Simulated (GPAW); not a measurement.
# Near-edge structure at the V K edge of SrVO3 (Pm-3m)

Aim: the near-edge shape at the V K edge of SrVO3 (Pm-3m), and what the core hole does to it.

Main program and level: GPAW 26.7.0; X-ray absorption from dipole matrix elements to empty bands, plane-wave PAW PBE.

## 1. Set-up

The structure is cubic, space group Pm-3m (No. 221). The conventional cell has a = 3.841 Å, b = 3.841 Å, c = 3.841 Å, α = 90.00°, β = 90.00°, γ = 90.00°. Sr has 12 O at 2.72 Å nearest. Nearest to V lie 6 O at 1.92 Å. O has 2 V at 1.92 Å and 4 Sr at 2.72 Å nearest. Farther neighbours and most contacts between anions are not listed.

Coordinates:

```
Sr V O
1.0
     3.84090    0.00000    0.00000
     0.00000    3.84090    0.00000
     0.00000    0.00000    3.84090
Sr V O
1 1 3
Direct
  0.50000 0.50000 0.50000
  0.00000 0.00000 0.00000
  0.00000 0.00000 0.50000
  0.00000 0.50000 0.00000
  0.50000 0.00000 0.00000
```

## 2. Ground state of the crystal

The ground state comes first: it tells whether the system has a gap, which decides how the excited electron is treated.

scf.py

```python
import numpy as np
from ase import Atoms
from ase.parallel import parprint, paropen
from gpaw import GPAW, PW, FermiDirac, Mixer, MixerDif, setup_paths
from gpaw.test import gen
setup_paths.insert(0, '.')
gen('V', name='nch1s', xcname='PBE', corehole=(1, 0, 0), write_xml=True)
from gpaw.mpi import world
world.barrier()

atoms = Atoms('SrVO3',
    cell=[[3.8409, 0, 0],
     [0, 3.8409, 0],
     [0, 0, 3.8409]],
    scaled_positions=[[0.5, 0.5, 0.5],
     [0, 0, 0],
     [0, 0, 0.5],
     [0, 0.5, 0],
     [0.5, 0, 0]],
    magmoms=[0.0, 2.0, 0.0, 0.0, 0.0],
    pbc=True)
atoms.calc = calc = GPAW(legacy_gpaw=True, mode=PW(500), xc='PBE', setups={1: 'nch1s'},
    kpts={'size': (7, 7, 7), 'gamma': True}, occupations=FermiDirac(0.05),
    charge=0, mixer=MixerDif(0.05, 8, 50), maxiter=150,
    convergence={'density': 0.0001}, txt='scf.txt')
energy = atoms.get_potential_energy() + calc.get_reference_energy()
ef = calc.get_fermi_level()
out = dict(energy=energy, fermi=ef, forces=atoms.get_forces().tolist(), magmoms=atoms.get_magnetic_moments().tolist())
parprint(f'all-electron energy {energy:.4f} eV, Fermi level {ef:.4f} eV')
ev = np.array([[calc.get_eigenvalues(k, s) for k in range(len(calc.get_ibz_k_points()))] for s in range(calc.get_number_of_spins())])
out['homo'], out['lumo'], out['counts'] = ev[ev < ef].max(), ev[ev > ef].min(), sorted(set((ev < ef).sum((0, 2)).tolist()))
out['filled'] = (ev[:, 0] < ef).sum(1).tolist()
import json
with paropen('out.json', 'w') as f:
    json.dump(out, f)
```

On the command line:

```sh
OMP_NUM_THREADS=1 mpirun -n 4 gpaw python scf.py
```

Numbers of over 12 decimals in the logs are rounded to 6 here.

What it wrote:

```text
Input parameters:
  convergence: {density: 0.0001}
  kpts: {gamma: True,
         size: (7, 7, 7)}
  maxiter: 150
  mixer: {backend: pulay,
          beta: 0.05,
          method: difference,
          nmaxold: 8,
          weight: 50}
  mode: {ecut: 500.0,
         name: pw}
  occupations: {fixmagmom: False,
                name: fermi-dirac,
                width: 0.05}
  setups: {1: nch1s}
  xc: PBE

Initialize ...

[... PAW data sets ...]

Reference energy: -118439.822965  # eV

Spin-polarized calculation.
Initial magnetic moment: 2.000000

[... convergence settings ...]
Symmetries present (total): 48
  [... symmetry matrices ...]

343 k-points: 7 x 7 x 7 Monkhorst-Pack grid
20 k-points in the irreducible part of the Brillouin zone
       k-points in crystal coordinates                weights
   0:     0.00000000    0.00000000    0.00000000          1/343
   1:     0.14285714    0.00000000    0.00000000          6/343
   2:     0.14285714    0.14285714    0.00000000         12/343
   3:     0.14285714    0.14285714    0.14285714          8/343
   4:     0.28571429    0.00000000    0.00000000          6/343
   5:     0.28571429    0.14285714    0.00000000         24/343
   6:     0.28571429    0.14285714    0.14285714         24/343
   7:     0.28571429    0.28571429    0.00000000         12/343
   8:     0.28571429    0.28571429    0.14285714         24/343
   9:     0.28571429    0.28571429    0.28571429          8/343
          ...
  19:     0.42857143    0.42857143    0.42857143          8/343

Wave functions: Plane wave expansion
  Cutoff energy: 500.000 eV
  Number of coefficients (min, max): 1418, 1449
  Pulay-stress correction: 0.000000 eV/Ang^3 (de/decut=0.000000)
  Using FFTW library
  Wavefunction extrapolation:
    Improved wavefunction reuse through dual PAW basis

Occupation numbers: Fermi-Dirac:
  width: 0.0500  # eV

Eigensolver
   Davidson(niter=2)

Densities:
  Coarse grid: 20*20*20 grid
  Fine grid: 40*40*40 grid
  Total Charge: 0.000000

Density mixing:
  Method: difference
  Backend: pulay
  Linear mixing parameter: 0.05
  old densities: 8
  Width of damping distribution: 1.1
  Damping of long wavelength oscillations: 50

[... Hamiltonian set-up ...]
Number of atoms: 5
Number of atomic orbitals: 30
Number of bands in calculation: 30
Number of valence electrons: 41
Bands to converge: occupied

... initialized

Initializing position-dependent things.

Density initialized from atomic densities
Creating initial wave functions:
  30 bands from LCAO basis set

Positions:
   0 Sr     1.920450    1.920450    1.920450    ( 0.0000,  0.0000,  0.0000)
   1 V      0.000000    0.000000    0.000000    ( 0.0000,  0.0000,  2.0000)
   2 O      0.000000    0.000000    1.920450    ( 0.0000,  0.0000,  0.0000)
   3 O      0.000000    1.920450    0.000000    ( 0.0000,  0.0000,  0.0000)
   4 O      1.920450    0.000000    0.000000    ( 0.0000,  0.0000,  0.0000)

Unit cell:
           periodic     x           y           z      points  spacing
  1. axis:    yes    3.840900    0.000000    0.000000    20     0.1920
  2. axis:    yes    0.000000    3.840900    0.000000    20     0.1920
  3. axis:    yes    0.000000    0.000000    3.840900    20     0.1920

  Lengths:   3.840900   3.840900   3.840900
  Angles:   90.000000  90.000000  90.000000

Effective grid spacing dv^(1/3) = 0.1920

iter:   1   -42.326365                   +2.0053
iter:   2   -40.969712   -0.93  -1.03    +1.3016
iter:   3   -38.082933   -0.79  -1.10    +0.9371
iter:   4   -38.048773   -2.15  -1.48    +1.0031
iter:   5   -38.109373   -1.78  -1.48    +1.1125
iter:   6   -38.060183   -1.95  -1.71    +1.0827
iter:   7   -38.054136   -3.48  -2.17    +0.9139
iter:   8   -38.020796   -2.33  -2.21    +0.7294
iter:   9   -37.990296   -2.47  -2.39    +1.1499
iter:  10   -38.084415   -2.48  -2.60    +0.1738
iter:  11   -38.093195   -2.58  -2.74    -0.1669
iter:  12   -38.085463c  -3.42  -2.69    +0.0110
iter:  13   -38.085534c  -4.12  -3.21    +0.0413
iter:  14   -38.085529c  -4.88  -3.05    +0.0391
iter:  15   -38.085287c  -5.12  -3.05    +0.0313
iter:  16   -38.085244c  -5.37  -3.56    +0.0183
iter:  17   -38.085234c  -5.91  -3.81    +0.0087
iter:  18   -38.085227c  -5.99  -3.86    +0.0008
iter:  19   -38.085227c  -7.14  -4.34c   -0.0001
iter:  20   -38.085225c  -7.09  -4.37c   -0.0004
iter:  21   -38.085225c  -8.13c -4.63c   -0.0004

Converged after 21 iterations.

Dipole moment: (-0.000000, -0.000000, -0.000000) |e|*Ang

Total magnetic moment: (0.000000, 0.000000, -0.000373)
Local magnetic moments:
   0 Sr ( 0.000000,  0.000000, -0.000001)
   1 V  ( 0.000000,  0.000000, -0.000374)
   2 O  ( 0.000000,  0.000000,  0.000010)
   3 O  ( 0.000000,  0.000000,  0.000010)
   4 O  ( 0.000000,  0.000000,  0.000010)

Energy contributions relative to reference atoms: (reference = -118439.822965)

Kinetic:        +24.840028
Potential:      -25.619896
External:        +0.000000
XC:             -37.179502
Entropy (-ST):   -0.011819
Local:           -0.119946
SIC:             +0.000000
--------------------------
Free energy:    -38.091134
Extrapolated:   -38.085225

Spin contamination: 0.000040 electrons
Showing only first 2 kpts
                      Up                     Down
 Kpt  Band  Eigenvalues  Occupancy  Eigenvalues  Occupancy
  0    18      6.33420    1.00000      6.33422    1.00000
  0    19      6.33420    1.00000      6.33422    1.00000
  0    20      7.78243    1.00000      7.78199    1.00000
  0    21      7.78243    1.00000      7.78199    1.00000

  1    18      6.18377    1.00000      6.18377    1.00000
  1    19      6.18377    1.00000      6.18377    1.00000
  1    20      7.80398    1.00000      7.80354    1.00000
  1    21      8.27425    0.99934      8.27386    0.99934

Fermi level: 8.64006

No gap
No difference between direct/indirect transitions

Forces in eV/Ang:
  0 Sr    0.00000    0.00000    0.00000
  1 V     0.00000    0.00000    0.00000
  2 O     0.00000    0.00000   -0.00000
  3 O     0.00000   -0.00000    0.00000
  4 O    -0.00000   -0.00000    0.00000
Scalar-relativistic atomic PBE calculation for V (Vanadium, Z=23)
Core hole in 1s state (1s occupation: 2.0)
600 radial gridpoints.
|------------------------------------------------|
|------------------------------------------------|
[... the atom generator's iteration count ...]

Energy contributions:
-------------------------
Kinetic:     +957.505807
XC:           -45.108476
Potential:  -1861.283067
-------------------------
Total:       -948.885736

state      eigenvalue         ekin         rmax
-----------------------------------------------
1s^2.0 :  -197.094281   258.942556        0.044
2s^2.0 :   -22.142695    45.546904        0.256
2p^6.0 :   -18.491171    44.230186        0.208
3s^2.0 :    -2.580628     9.509457        0.820
3p^6.0 :    -1.618558     8.138943        0.845
3d^3.0 :    -0.189773     4.486377        0.893
4s^2.0 :    -0.172778     0.917037        2.762
4p^0.0 :    -0.053074     0.461306        3.649
-----------------------------------------------
(units: Bohr and Hartree)

Generating PAW setup
Kinetic energy of the core from tauc = 879.636108
Cutoffs:
rc(s)=2.370
rc(p)=2.420
rc(d)=2.210
rc(vbar)=2.310
rc(comp)=2.240
rc(nct)=2.420

Kinetic energy of the core states: 874.360035
Charge: 0.0
Core electrons: 10.0
Valence electrons: 13.0
Pseudo-core charge: 0.000000
Shape function alpha=1.993
Pseudo-electron charge 4.795866
state    eigenvalue         norm
--------------------------------
3s(2) :    -2.580628     0.231068
4s(2) :    -0.172778     1.004028
3p(6) :    -1.618558     0.168453
4p(0) :    -0.053074     0.990430
3d(3) :    -0.189773     0.438318
*d    :     0.810227
--------------------------------

Diagonalizing with gridspacing h=0.050

state   all-electron     PAW
-------------------------------
3s:      -2.580628    -2.580982
3p:      -1.618558    -1.619440
3d:      -0.189773    -0.190347
*f:                    0.065664
-------------------------------
all-electron energy -118477.9082 eV, Fermi level 8.6401 eV
```

Run time: 12 s. Hardware: 4 MPI ranks of Arm Neoverse V2, shared host; peak memory 0.22 GiB.

The mesh shows no gap, so the system is treated as a metal and the core electron is put at the Fermi level (neutral cell).

## 3. Spectrum without a core hole, V atom 2

This cheap baseline ignores the attraction of the hole: it shows the absorber's empty states as they are in the ground state. The data set with a hole of occupation 0 only carries the core orbital.

The absorber has 6 O at 1.92 Å (octahedral, site symmetry m-3m).

xas.py

```python
import numpy as np
from ase import Atoms
from ase.parallel import parprint, paropen
from gpaw import GPAW, PW, FermiDirac, Mixer, MixerDif, setup_paths
from gpaw.test import gen
setup_paths.insert(0, '.')
gen('V', name='nch1s', xcname='PBE', corehole=(1, 0, 0), write_xml=True)
from gpaw.mpi import world
world.barrier()

atoms = Atoms('SrVO3',
    cell=[[3.8409, 0, 0],
     [0, 3.8409, 0],
     [0, 0, 3.8409]],
    scaled_positions=[[0.5, 0.5, 0.5],
     [0, 0, 0],
     [0, 0, 0.5],
     [0, 0.5, 0],
     [0.5, 0, 0]],
    magmoms=[0.0, 2.0, 0.0, 0.0, 0.0],
    pbc=True)
atoms.calc = calc = GPAW(legacy_gpaw=True, mode=PW(500), xc='PBE', setups={1: 'nch1s'},
    kpts={'size': (9, 9, 9), 'gamma': True}, occupations=FermiDirac(0.1),
    charge=0, mixer=MixerDif(0.05, 8, 50), maxiter=150,
    convergence={'density': 0.0001}, txt='scf.txt')
energy = atoms.get_potential_energy() + calc.get_reference_energy()
ef = calc.get_fermi_level()
out = dict(energy=energy, fermi=ef, forces=atoms.get_forces().tolist(), magmoms=atoms.get_magnetic_moments().tolist())
parprint(f'all-electron energy {energy:.4f} eV, Fermi level {ef:.4f} eV')
ev = np.array([[calc.get_eigenvalues(k, s) for k in range(len(calc.get_ibz_k_points()))] for s in range(calc.get_number_of_spins())])
out['homo'], out['lumo'], out['counts'] = ev[ev < ef].max(), ev[ev > ef].min(), sorted(set((ev < ef).sum((0, 2)).tolist()))
out['filled'] = (ev[:, 0] < ef).sum(1).tolist()

from ase.units import Ha
from gpaw.xas import dipole_matrix_elements
nb = int(calc.get_number_of_electrons() / 2) + 42
top = nb
nscf = calc.fixed_density(kpts={'size': (7, 7, 7), 'gamma': True},
    convergence={'eigenstates': 1.0}, txt='nscf.txt')
nscf.diagonalize_full_hamiltonian(nbands=nb)
cell = atoms.cell.array
ops = [cell.T @ U.T @ np.linalg.inv(cell.T) for U in nscf.wfs.kd.symmetry.op_scc]
E = np.arange(-25, 34, 0.1)
fwhm = np.interp(E, [4, 25], [1.01, 3.5])
Y, X, zero, highest = 0, 0, 1e9, 1e9
for spin in range(nscf.get_number_of_spins()):
    wfs = nscf.wfs
    A = dipole_matrix_elements(wfs.setups[1])
    eps = np.zeros((wfs.kd.nibzkpts, nb))
    d = np.zeros((3, A.shape[1], wfs.kd.nibzkpts, nb), complex)
    for kpt in wfs.kpt_u:
        if kpt.s == spin and 1 in kpt.P_ani:
            eps[kpt.k] = kpt.eps_n * Ha
            d[:, :, kpt.k] = (kpt.weight * wfs.nspins / 2) ** 0.5 * np.inner(A, kpt.P_ani[1])
    world.sum(eps)
    world.sum(d)
    T = np.einsum('amkn,bmkn->abkn', d, d.conj()).real
    T = sum(np.einsum('ai,ijkn,bj->abkn', R, T, R) for R in ops) / len(ops)
    empty = eps > ef
    zero, highest = min(zero, eps[empty].min()), min(highest, eps[:, top - 1].min())
    lines = [(eps, T, empty)] if spin == 0 else lines + [(eps, T, empty)]
for eps, T, empty in lines:
    f = np.einsum('aakn->akn', T).reshape(3, -1)
    x = eps.ravel() - zero
    w = np.interp(x, E, fwhm) / 2.35482
    g = np.exp(-0.5 * ((E[:, None] - x) / w) ** 2) / (w * (2 * np.pi) ** 0.5)
    Y = Y + (f * empty.ravel()) @ g.T
    X = X + (f * ~empty.ravel()) @ g.T
out.update(E=E.round(2).tolist(), xas=Y.tolist(), xes=X.tolist(), zero=zero, valid=highest - zero, nk=len(eps), nb=nb)
for i in range(0, len(E), 10):
    parprint(f'{E[i]:7.2f}', *(f'{v:10.3e}' for v in Y[:, i]))
import json
with paropen('out.json', 'w') as f:
    json.dump(out, f)
```

On the command line:

```sh
OMP_NUM_THREADS=1 mpirun -n 4 gpaw python xas.py
```

What it wrote:

```text
Input parameters:
  convergence: {density: 0.0001}
  kpts: {gamma: True,
         size: (9, 9, 9)}
  maxiter: 150
  mixer: {backend: pulay,
          beta: 0.05,
          method: difference,
          nmaxold: 8,
          weight: 50}
  mode: {ecut: 500.0,
         name: pw}
  occupations: {fixmagmom: False,
                name: fermi-dirac,
                width: 0.1}
  setups: {1: nch1s}
  xc: PBE

Initialize ...

[...]
3s:      -2.580628    -2.580982
3p:      -1.618558    -1.619440
3d:      -0.189773    -0.190347
*f:                    0.065664
-------------------------------
all-electron energy -118477.8844 eV, Fermi level 8.7398 eV
 -25.00 7.359e-254 7.359e-254 7.359e-254
 -24.00 4.187e-244 4.187e-244 4.187e-244
 -23.00 1.515e-234 1.515e-234 1.515e-234
 -22.00 3.487e-225 3.487e-225 3.487e-225
[...]
32.00  1.124e-06  1.124e-06  1.124e-06
  33.00  1.013e-06  1.013e-06  1.013e-06
[key lines of the parts left out:]
Converged after 23 iterations.
Dipole moment: (0.000000, -0.000000, 0.000000) |e|*Ang
Free energy:    -38.092781
Fermi level: 8.73982
```

It took 87 s on 4 MPI ranks; peak memory 0.48 GiB.

The V K spectrum, V atom 2, no core hole (energy from the lowest empty level; intensity scaled to a mean of 1 over the first 20 eV):

```csv
E (eV),intensity
-2.0,0.00
-1.5,0.00
-1.0,0.00
-0.5,0.00
0.0,0.02
0.5,0.04
1.0,0.07
1.5,0.16
2.0,0.29
2.5,0.35
3.0,0.32
3.5,0.35
4.0,0.38
4.5,0.28
5.0,0.18
5.5,0.14
6.0,0.14
6.5,0.11
7.0,0.09
7.5,0.07
8.0,0.06
8.5,0.06
9.0,0.07
9.5,0.08
10.0,0.11
10.5,0.20
11.0,0.33
11.5,0.54
12.0,0.88
12.5,1.39
13.0,1.92
13.5,2.32
14.0,2.52
14.5,2.57
15.0,2.54
15.5,2.47
16.0,2.36
16.5,2.24
17.0,2.17
17.5,2.17
18.0,2.22
18.5,2.27
19.0,2.26
19.5,2.20
20.0,2.15
20.5,2.16
21.0,2.24
21.5,2.36
22.0,2.46
22.5,2.51
23.0,2.51
23.5,2.47
24.0,2.40
24.5,2.29
25.0,2.17
25.5,2.02
26.0,1.89
26.5,1.79
27.0,1.75
27.5,1.78
28.0,1.87
28.5,2.00
29.0,2.13
29.5,2.23
30.0,2.29
30.5,2.28
31.0,2.22
31.5,2.12
32.0,2.00
```

Main maxima below 30 eV (height): 3.9 eV (0.39), 14.5 eV (2.57), 18.7 eV (2.27) and 22.7 eV (2.52). A K edge sees empty p states. The first eV above the zero hold little dipole weight, as the lowest empty bands are of d character; the main edge, of 4p character, rises through 0.6 near 12 eV above the zero.

The same matrix elements for filled bands give the V K emission of V atom 2 (ground-state approximation; energy from the lowest empty level, largest value 1):

```csv
E (eV),emission
-24.00,0.00
-23.25,0.00
-22.50,0.00
-21.75,0.00
-21.00,0.00
-20.25,0.07
-19.50,0.38
-18.75,0.65
-18.00,0.09
-17.25,0.01
-16.50,0.05
-15.75,0.01
-15.00,0.00
-14.25,0.00
-13.50,0.00
-12.75,0.00
-12.00,0.00
-11.25,0.00
-10.50,0.00
-9.75,0.00
-9.00,0.00
-8.25,0.00
-7.50,0.04
-6.75,0.28
-6.00,0.83
-5.25,0.79
-4.50,0.28
-3.75,0.23
-3.00,0.14
-2.25,0.02
-1.50,0.00
-0.75,0.00
0.00,0.00
0.75,0.00
1.50,0.00
2.25,0.00
3.00,0.00
```

Emission maxima: -19.0 eV (0.70) and -5.6 eV (1.00).

## 4. Supercell without a hole, the energy reference

The photon energy needs a difference of total energies, so the cell and mesh of the coming hole run are first run without a hole.

Changes to scf.py since step 2:

```diff
@@ -10,15 +10,30 @@
 
-atoms = Atoms('SrVO3',
-    cell=[[3.8409, 0, 0],
-     [0, 3.8409, 0],
-     [0, 0, 3.8409]],
-    scaled_positions=[[0.5, 0.5, 0.5],
+atoms = Atoms('Sr4V4O12',
+    cell=[[3.8409, 3.8409, 3.8409],
+     [-3.8409, 3.8409, -3.8409],
+     [-3.8409, 3.8409, 3.8409]],
+    scaled_positions=[[0.5, 0, 0],
+     [0, 0.5, 0],
+     [0.5, 0.5, 0.5],
+     [0, 0, 0.5],
      [0, 0, 0],
-     [0, 0, 0.5],
-     [0, 0.5, 0],
-     [0.5, 0, 0]],
-    magmoms=[0.0, 2.0, 0.0, 0.0, 0.0],
+     [0.5, 0.5, 0],
+     [0, 0.5, 0.5],
+     [0.5, 0, 0.5],
+     [0, 0.75, 0.25],
+     [0.5, 0.25, 0.25],
+     [0, 0.25, 0.75],
+     [0.5, 0.75, 0.75],
+     [0.25, 0.25, 0],
+     [0.75, 0.75, 0],
+     [0.25, 0.75, 0.5],
+     [0.75, 0.25, 0.5],
+     [0.25, 0, 0.75],
+     [0.75, 0.5, 0.75],
+     [0.25, 0.5, 0.25],
+     [0.75, 0, 0.25]],
+    magmoms=[0.0, 0.0, 0.0, 0.0, 2.0, 2.0, 2.0, 2.0, 0.0, 0.0, 0.0, 0.0, 0.0, 0.0, 0.0, 0.0, 0.0, 0.0, 0.0, 0.0],
     pbc=True)
-atoms.calc = calc = GPAW(legacy_gpaw=True, mode=PW(500), xc='PBE', setups={1: 'nch1s'},
-    kpts={'size': (7, 7, 7), 'gamma': True}, occupations=FermiDirac(0.05),
+atoms.calc = calc = GPAW(legacy_gpaw=True, mode=PW(500), xc='PBE', setups={4: 'nch1s'},
+    kpts={'size': (5, 5, 5), 'gamma': True}, occupations=FermiDirac(0.1),
     charge=0, mixer=MixerDif(0.05, 8, 50), maxiter=150,
```

On the command line:

```sh
OMP_NUM_THREADS=1 mpirun -n 4 gpaw python scf.py
```

What it wrote:

```text
Input parameters:
  convergence: {density: 0.0001}
  kpts: {gamma: True,
         size: (5, 5, 5)}
  maxiter: 150
  mixer: {backend: pulay,
          beta: 0.05,
          method: difference,
          nmaxold: 8,
          weight: 50}
  mode: {ecut: 500.0,
         name: pw}
  occupations: {fixmagmom: False,
                name: fermi-dirac,
                width: 0.1}
  setups: {4: nch1s}
  xc: PBE

Initialize ...

[...]
4s(2) :    -0.172778     1.004028
3p(6) :    -1.618558     0.168453
4p(0) :    -0.053074     0.990430
3d(3) :    -0.189773     0.438318
*d    :     0.810227
--------------------------------

Diagonalizing with gridspacing h=0.050

state   all-electron     PAW
-------------------------------
3s:      -2.580628    -2.580982
3p:      -1.618558    -1.619440
3d:      -0.189773    -0.190347
*f:                    0.065664
-------------------------------
all-electron energy -473911.5879 eV, Fermi level 8.7178 eV
[key lines of the parts left out:]
Converged after 23 iterations.
Dipole moment: (0.000000, 0.000000, -0.000000) |e|*Ang
Free energy:   -152.418080
Fermi level: 8.71779
```

The job ended after 2.8 min (4 MPI ranks; peak memory 0.4 GiB; 11 min of CPU time).

Reference energy: -473911.588 eV with the cores included.

(Part 1 of 3 ends here.)

[Banner, clock and machine lines of the logs are left out without a mark of their own.]

[Logs are printed without paths, hosts, clocks, repeated set-up lines and the standing remarks that a program may print on its own settings, such as how far it seeks lower states.]

[Hosts, paths, dates, database ids (printed as entryN), source tags and the programs' standing remarks are cut or masked in the printed files.]

[Lists of maxima count a maximum above −3 eV only where it reaches 4 % of the highest in the window and stands out from its surroundings by 2 % of it (1.5 % where it reaches 55 %); shoulders and weaker maxima are passed over, and of the rest the first, up to two pre-edge ones and the few strongest are named.]
